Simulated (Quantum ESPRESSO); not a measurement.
# Grüneisen parameters and expansion of CdF2 (Fm-3m), part 2 of 8

Which modes of CdF2 drive its thermal expansion?

Quantum ESPRESSO 7.5; DFT PBE, scalar-relativistic, plane waves, SSSP efficiency pseudopotentials.

So far. Step 2 (Probe on a coarse mesh): The start is under 6.1 GPa at this level and looks like an insulator or semiconductor on this mesh.

**3. Relaxation**

The vibrations must be taken about the equilibrium of this functional, not about the starting cell, so the structure is relaxed.

relax.in reads:

```
&CONTROL
  calculation   = 'vc-relax'
  prefix        = 'x'
  outdir        = './tmp'
  pseudo_dir    = './pseudo'
  tprnfor       = .true.
  tstress       = .true.
  forc_conv_thr = 2.0d-05
  etot_conv_thr = 1.0d-07
  nstep         = 40
/
&SYSTEM
  ibrav       = 0
  nat         = 3
  ntyp        = 2
  ecutwfc     = 60.0
  ecutrho     = 480.0
  occupations = 'fixed'
  nbnd        = 15
/
&ELECTRONS
  conv_thr         = 1.0d-11
  mixing_beta      = 0.7
  electron_maxstep = 100
/
&IONS
/
&CELL
  press_conv_thr = 0.1
/
ATOMIC_SPECIES
 Cd    112.4140  Cd.upf
 F      18.9984  F.upf
CELL_PARAMETERS angstrom
     0.000000000    2.694000000    2.694000000
     2.694000000    0.000000000    2.694000000
     2.694000000    2.694000000    0.000000000
ATOMIC_POSITIONS crystal
 Cd     0.000000000   0.000000000   0.000000000
 F      0.250000000   0.250000000   0.250000000
 F      0.750000000   0.750000000   0.750000000
K_POINTS automatic
 8 8 8 0 0 0
```

Started as:

```sh
$ OMP_NUM_THREADS=1 mpirun -n 8 pw.x -nk 8 -in relax.in > relax.out
```

The log of the run:

```text
[banner, memory and clock lines left out]
Program PWSCF v.7.5

     file Cd.upf: wavefunction(s)  4D renormalized
     Message from routine setup:
     using ibrav=0 with symmetry is DISCOURAGED, use correct ibrav instead

     G-vector sticks info

     bravais-lattice index     =            0
     lattice parameter (alat)  =       7.1997  a.u.
     unit-cell volume          =     263.8878 (a.u.)^3
     number of atoms/cell      =            3
     number of atomic types    =            2
     number of electrons       =        26.00
     number of Kohn-Sham states=           15
     kinetic-energy cutoff     =      60.0000  Ry
     charge density cutoff     =     480.0000  Ry
     scf convergence threshold =      1.0E-11
     mixing beta               =       0.7000
     number of iterations used =            8  plain     mixing
     energy convergence thresh.=      1.0E-07
     force convergence thresh. =      2.0E-05
     press convergence thresh. =      1.0E-01
     Exchange-correlation=  SLA  PW   PBX  PBC
                           (   1   4   3   4   0   0   0)
     nstep                     =           40

     celldm(1)=   7.199651  celldm(2)=   0.000000  celldm(3)=   0.000000
     celldm(4)=   0.000000  celldm(5)=   0.000000  celldm(6)=   0.000000

     crystal axes: (cart. coord. in units of alat)
               a(1) = (   0.000000   0.707107   0.707107 )
               a(2) = (   0.707107   0.000000   0.707107 )
               a(3) = (   0.707107   0.707107   0.000000 )

     reciprocal axes: (cart. coord. in units 2 pi/alat)
               b(1) = ( -0.707107  0.707107  0.707107 )
               b(2) = (  0.707107 -0.707107  0.707107 )
               b(3) = (  0.707107  0.707107 -0.707107 )

     PseudoPot. # 1 for Cd read from file:
     ./pseudo/Cd.upf
     Pseudo is Ultrasoft + core correction, Zval = 12.0
     Using radial grid of 1239 points,  6 beta functions with:
                l(1) =   0
                l(2) =   0
                l(3) =   1
                l(4) =   1
                l(5) =   2
                l(6) =   2
     Q(r) pseudized with 0 coefficients

     PseudoPot. # 2 for F  read from file:
     ./pseudo/F.upf
     Pseudo is Ultrasoft, Zval =  7.0
     Using radial grid of  799 points,  4 beta functions with:
                l(1) =   0
                l(2) =   0
                l(3) =   1
                l(4) =   1
     Q(r) pseudized with  8 coefficients,  rinner =    0.950   0.950   0.950

     atomic species   valence    mass     pseudopotential
     Cd               12.00   112.41400     Cd( 1.00)
     F                 7.00    18.99840     F ( 1.00)

     48 Sym. Ops., with inversion, found

   Cartesian axes

     site n.     atom                  positions (alat units)
         1        Cd     tau(   1) = (   0.0000000   0.0000000   0.0000000  )
         2        F      tau(   2) = (   0.3535534   0.3535534   0.3535534  )
         3        F      tau(   3) = (   1.0606602   1.0606602   1.0606602  )

     number of k points=    29
                       cart. coord. in units 2pi/alat
        k(    1) = (   0.0000000   0.0000000   0.0000000), wk =   0.0039062
        k(    2) = (   0.0883883   0.0883883  -0.0883883), wk =   0.0312500
        k(    3) = (   0.1767767   0.1767767  -0.1767767), wk =   0.0312500
        k(    4) = (   0.2651650   0.2651650  -0.2651650), wk =   0.0312500
        k(    5) = (  -0.3535534  -0.3535534   0.3535534), wk =   0.0156250
        k(    6) = (   0.1767767   0.0000000   0.0000000), wk =   0.0234375
        k(    7) = (   0.2651650   0.0883883  -0.0883883), wk =   0.0937500
        k(    8) = (   0.3535534   0.1767767  -0.1767767), wk =   0.0937500
        k(    9) = (  -0.2651650  -0.4419417   0.4419417), wk =   0.0937500
        k(   10) = (  -0.1767767  -0.3535534   0.3535534), wk =   0.0937500
        k(   11) = (  -0.0883883  -0.2651650   0.2651650), wk =   0.0937500
        k(   12) = (   0.0000000  -0.1767767   0.1767767), wk =   0.0468750
        k(   13) = (   0.3535534   0.0000000   0.0000000), wk =   0.0234375
        k(   14) = (   0.4419417   0.0883883  -0.0883883), wk =   0.0937500
        k(   15) = (  -0.1767767  -0.5303301   0.5303301), wk =   0.0937500
        k(   16) = (  -0.0883883  -0.4419417   0.4419417), wk =   0.0937500
[...]
Dense  grid:    47183 G-vectors     FFT dimensions: (  54,  54,  54)

     Smooth grid:    16529 G-vectors     FFT dimensions: (  36,  36,  36)

     Initial potential from superposition of free atoms

     starting charge      25.9951, renormalised to      26.0000
     Starting wfcs are   17 randomized atomic wfcs

     per-process dynamical memory:    43.8 Mb

     Self-consistent Calculation

     iteration #  1     ecut=    60.00 Ry     beta= 0.70
     Davidson diagonalization with overlap
     ethr =  1.00E-02,  avg # of iterations =  2.0

     total energy              =    -219.49219713 Ry
     estimated scf accuracy    <       0.33314170 Ry

     iteration #  2     ecut=    60.00 Ry     beta= 0.70
     Davidson diagonalization with overlap
     ethr =  1.28E-03,  avg # of iterations =  2.8

     total energy              =    -219.58195643 Ry
     estimated scf accuracy    <       0.29106817 Ry

     iteration #  3     ecut=    60.00 Ry     beta= 0.70
     Davidson diagonalization with overlap
     ethr =  1.12E-03,  avg # of iterations =  2.0

     total energy              =    -219.63911213 Ry
     estimated scf accuracy    <       0.00480376 Ry

     iteration #  4     ecut=    60.00 Ry     beta= 0.70
     Davidson diagonalization with overlap
     ethr =  1.85E-05,  avg # of iterations =  3.4

     total energy              =    -219.64090677 Ry
     estimated scf accuracy    <       0.00046291 Ry

     iteration #  5     ecut=    60.00 Ry     beta= 0.70
     Davidson diagonalization with overlap
     ethr =  1.78E-06,  avg # of iterations =  2.8

     total energy              =    -219.64090605 Ry
     estimated scf accuracy    <       0.00003862 Ry

     iteration #  6     ecut=    60.00 Ry     beta= 0.70
     Davidson diagonalization with overlap
     ethr =  1.49E-07,  avg # of iterations =  2.2

     total energy              =    -219.64092127 Ry
     estimated scf accuracy    <       0.00000315 Ry

     iteration #  7     ecut=    60.00 Ry     beta= 0.70
     Davidson diagonalization with overlap
     ethr =  1.21E-08,  avg # of iterations =  2.7

     total energy              =    -219.64092147 Ry
     estimated scf accuracy    <       0.00000057 Ry

     iteration #  8     ecut=    60.00 Ry     beta= 0.70
     Davidson diagonalization with overlap
[...]
Cartesian axes

     site n.     atom                  positions (alat units)
         1        Cd     tau(   1) = (   0.0000000   0.0000000  -0.0000000  )
         2        F      tau(   2) = (   0.3599350   0.3599350   0.3599350  )
         3        F      tau(   3) = (   1.0798050   1.0798050   1.0798050  )

     number of k points=    29
                       cart. coord. in units 2pi/alat
[...]
k(   22) = (   0.3472849   0.1736425  -0.0000000), wk =   0.0937500
        k(   23) = (  -0.2604637  -0.4341061   0.6077486), wk =   0.1875000
        k(   24) = (  -0.1736425  -0.3472849   0.5209274), wk =   0.0937500
        k(   25) = (  -0.1736425  -0.5209274   0.6945698), wk =   0.0937500
        k(   26) = (  -0.0868212  -0.4341061   0.6077486), wk =   0.1875000
        k(   27) = (   0.0000000  -0.3472849   0.5209274), wk =   0.0937500
        k(   28) = (  -0.6945698   0.1736425  -0.0000000), wk =   0.0468750
        k(   29) = (  -0.6945698   0.3472849  -0.0000000), wk =   0.0234375

     Dense  grid:    49493 G-vectors     FFT dimensions: (  54,  54,  54)

     Smooth grid:    17477 G-vectors     FFT dimensions: (  40,  40,  40)

     Initial potential from superposition of free atoms

     starting charge      25.9951, renormalised to      26.0000
     Starting wfcs are   17 randomized atomic wfcs

     per-process dynamical memory:    62.2 Mb

     Self-consistent Calculation

[...]
total energy              =    -219.64380571 Ry
[...]
iteration #  8     ecut=    60.00 Ry     beta= 0.70
     Davidson diagonalization with overlap
     ethr =  2.96E-09,  avg # of iterations =  2.0

     total energy              =    -219.64380588 Ry
     estimated scf accuracy    <       0.00000002 Ry

     iteration #  9     ecut=    60.00 Ry     beta= 0.70
     Davidson diagonalization with overlap
     ethr =  7.74E-11,  avg # of iterations =  3.3

     total energy              =    -219.64380588 Ry
     estimated scf accuracy    <       0.00000001 Ry

     iteration # 10     ecut=    60.00 Ry     beta= 0.70
     Davidson diagonalization with overlap
     ethr =  4.41E-11,  avg # of iterations =  2.0

     total energy              =    -219.64380589 Ry
     estimated scf accuracy    <          1.4E-09 Ry

     iteration # 11     ecut=    60.00 Ry     beta= 0.70
     Davidson diagonalization with overlap
     ethr =  5.24E-12,  avg # of iterations =  2.3

     total energy              =    -219.64380589 Ry
     estimated scf accuracy    <          1.5E-10 Ry

     iteration # 12     ecut=    60.00 Ry     beta= 0.70
     Davidson diagonalization with overlap
     ethr =  5.59E-13,  avg # of iterations =  3.0

     total energy              =    -219.64380589 Ry
     estimated scf accuracy    <          1.0E-11 Ry

     iteration # 13     ecut=    60.00 Ry     beta= 0.70
     Davidson diagonalization with overlap
     ethr =  1.00E-13,  avg # of iterations =  1.8

     total energy              =    -219.64380589 Ry
     estimated scf accuracy    <          8.4E-12 Ry

     iteration # 14     ecut=    60.00 Ry     beta= 0.70
     Davidson diagonalization with overlap
     ethr =  1.00E-13,  avg # of iterations =  1.0

     total energy              =    -219.64380589 Ry
     estimated scf accuracy    <          9.0E-13 Ry

     iteration # 15     ecut=    60.00 Ry     beta= 0.70
     Davidson diagonalization with overlap
     ethr =  1.00E-13,  avg # of iterations =  1.0

     End of self-consistent calculation

          k = 0.0000 0.0000 0.0000 (  2133 PWs)   bands (ev):

[...]
k = 0.0868 0.0868-0.0868 (  2169 PWs)   bands (ev):

[...]
k = 0.1736 0.1736-0.1736 (  2178 PWs)   bands (ev):

[...]
k = 0.2605 0.2605-0.2605 (  2184 PWs)   bands (ev):

[...]
k = 0.1736 0.0000 0.0000 (  2169 PWs)   bands (ev):

[...]
k = 0.2605 0.0868-0.0868 (  2176 PWs)   bands (ev):

[...]
k = 0.3473 0.1736-0.1736 (  2162 PWs)   bands (ev):

[...]
k =-0.0868-0.2605 0.2605 (  2183 PWs)   bands (ev):

[...]
k = 0.0000-0.1736 0.1736 (  2183 PWs)   bands (ev):

[...]
k = 0.3473 0.0000 0.0000 (  2181 PWs)   bands (ev):

[...]
k = 0.4341 0.0868-0.0868 (  2181 PWs)   bands (ev):

[...]
k =-0.1736-0.5209 0.5209 (  2188 PWs)   bands (ev):

[...]
k =-0.0868-0.4341 0.4341 (  2194 PWs)   bands (ev):

[...]
k = 0.0000-0.3473 0.3473 (  2181 PWs)   bands (ev):

[...]
k = 0.5209 0.0000-0.0000 (  2185 PWs)   bands (ev):

[...]
k =-0.0868-0.6077 0.6077 (  2187 PWs)   bands (ev):

[...]
k = 0.0000-0.5209 0.5209 (  2201 PWs)   bands (ev):

[...]
k =-0.6946 0.0000 0.0000 (  2200 PWs)   bands (ev):

[...]
k = 0.3473 0.1736-0.0000 (  2170 PWs)   bands (ev):

   -16.4592 -15.9433  -1.2443  -1.2165  -0.7886  -0.7261  -0.4610   1.3298
     2.1502   2.1798   3.1229   3.3645   3.5428   9.2759  14.1217

          k =-0.2605-0.4341 0.6077 (  2194 PWs)   bands (ev):

   -16.3287 -16.0564  -1.1615  -1.0863  -0.6936  -0.5038  -0.4367   0.9001
     1.8753   2.0492   2.7481   3.3908   3.5965  10.3756  13.7060

          k =-0.1736-0.3473 0.5209 (  2204 PWs)   bands (ev):

   -16.2027 -16.1747  -1.1349  -1.0526  -0.5465  -0.5347  -0.3693   0.7513
     1.7246   2.1392   2.4552   3.4077   3.6076  10.9592  13.4519

          k =-0.1736-0.5209 0.6946 (  2183 PWs)   bands (ev):

   -16.3225 -16.0495  -1.1072  -0.9200  -0.8547  -0.4612  -0.4437   0.8247
     1.5565   1.7091   3.2760   3.3658   3.7217  10.6716  13.6821

          k =-0.0868-0.4341 0.6077 (  2194 PWs)   bands (ev):

   -16.2302 -16.1336  -1.0837  -0.8512  -0.6687  -0.5402  -0.4542   0.6165
     1.4747   1.9485   2.8345   3.3784   3.7600  11.2667  14.0470

          k = 0.0000-0.3473 0.5209 (  2192 PWs)   bands (ev):

   -16.2291 -16.1401  -1.0811  -0.9002  -0.6920  -0.4865  -0.4813   0.6231
     1.6195   2.3408   2.3792   3.3881   3.7128  11.0893  14.1289

          k =-0.6946 0.1736-0.0000 (  2196 PWs)   bands (ev):

   -16.2643 -16.0926  -1.2000  -0.7174  -0.6871  -0.5118  -0.4032   0.6590
     1.2969   1.5302   3.3415   3.3645   3.8047  11.4239  13.7533

          k =-0.6946 0.3473-0.0000 (  2208 PWs)   bands (ev):

   -16.1795 -16.1795  -1.0108  -0.7153  -0.6921  -0.5822  -0.5822   0.5395
     1.3900   2.4186   2.4186   3.3260   3.8418  11.4516  15.1328

     highest occupied, lowest unoccupied level (ev):     3.8418    6.7052

!    total energy              =    -219.64380589 Ry
     estimated scf accuracy    <          6.9E-14 Ry

     The total energy is the sum of the following terms:
     one-electron contribution =     -73.73585521 Ry
     hartree contribution      =      59.13678396 Ry
     xc contribution           =     -61.70742903 Ry
     ewald contribution        =    -143.33730561 Ry

     convergence has been achieved in  15 iterations

     Forces acting on atoms (cartesian axes, Ry/au):

     atom    1 type  1   force =     0.00000000   -0.00000000   -0.00000000
     atom    2 type  2   force =     0.00000000    0.00000000   -0.00000000
     atom    3 type  2   force =    -0.00000000    0.00000000    0.00000000

     Total force =     0.000000     Total SCF correction =     0.000000

     Computing stress (Cartesian axis) and pressure

          total   stress  (Ry/bohr**3)                   (kbar)     P=        1.05
   0.00000715   0.00000000   0.00000000            1.05        0.00        0.00
   0.00000000   0.00000715   0.00000000            0.00        1.05        0.00
   0.00000000   0.00000000   0.00000715            0.00        0.00        1.05

     XML data file, charge density, pseudopotentials, collected wavefunctions
```

The job ended after 25 s (8 MPI ranks of Arm Neoverse V2, shared host; 3.3 min of CPU time).

Relaxation path:

| step | energy less that of the first step (eV) | largest force (eV/Å) | volume (Å³) |
| --- | --- | --- | --- |
| 1 | 0.0000 | 0.0000 | 39.10 |
| 2 | -0.0304 | 0.0000 | 40.29 |
| 3 | -0.0376 | 0.0000 | 41.17 |
| 4 | -0.0376 | 0.0000 | 41.26 |
| 5 | -0.0376 | 0.0000 | 41.26 |
| 6 | -0.0392 | 0.0000 | 41.26 |

| conventional cell, symmetrised | before | after | change |
| --- | --- | --- | --- |
| a (Å) | 5.388 | 5.485 | +1.8 % |
| b (Å) | 5.388 | 5.485 | +1.8 % |
| c (Å) | 5.388 | 5.485 | +1.8 % |
| volume (Å³/atom) | 13.03 | 13.75 | +5.5 % |

Final coordinates:

```cif
data_structure
_symmetry_space_group_name_H-M 'P 1'
_symmetry_Int_Tables_number 1
_cell_length_a 3.8787
_cell_length_b 3.8787
_cell_length_c 3.8787
_cell_angle_alpha 60.000
_cell_angle_beta 60.000
_cell_angle_gamma 60.000
_cell_volume 41.26
loop_
_atom_site_label
_atom_site_type_symbol
_atom_site_fract_x
_atom_site_fract_y
_atom_site_fract_z
_atom_site_occupancy
Cd1 Cd 0.00000 0.00000 0.00000 1
F2 F 0.25000 0.25000 0.25000 1
F3 F 0.75000 0.75000 0.75000 1
```

This step gave:

```yaml
volume_per_atom: 13.75 Å³
pressure: 0.1050 GPa
gap_on_the_k_mesh: 2.863 eV
```

After the last step pw.x solved the final cell once more on a basis chosen for it, which moves the energy without moving the atoms.

(Continued in part 3 of 8.)

[Logs are printed without paths, hosts, clocks, repeated set-up lines and the standing remarks that a program may print on its own settings, such as how far it seeks lower states.]

[Hosts, paths, dates, database ids (printed as entryN), source tags and the programs' standing remarks are cut or masked in the printed files.]

[A step with changed settings may run another functional than the one named; its input shows which.]

[Of the runs on displaced cells, only some may be shown.]
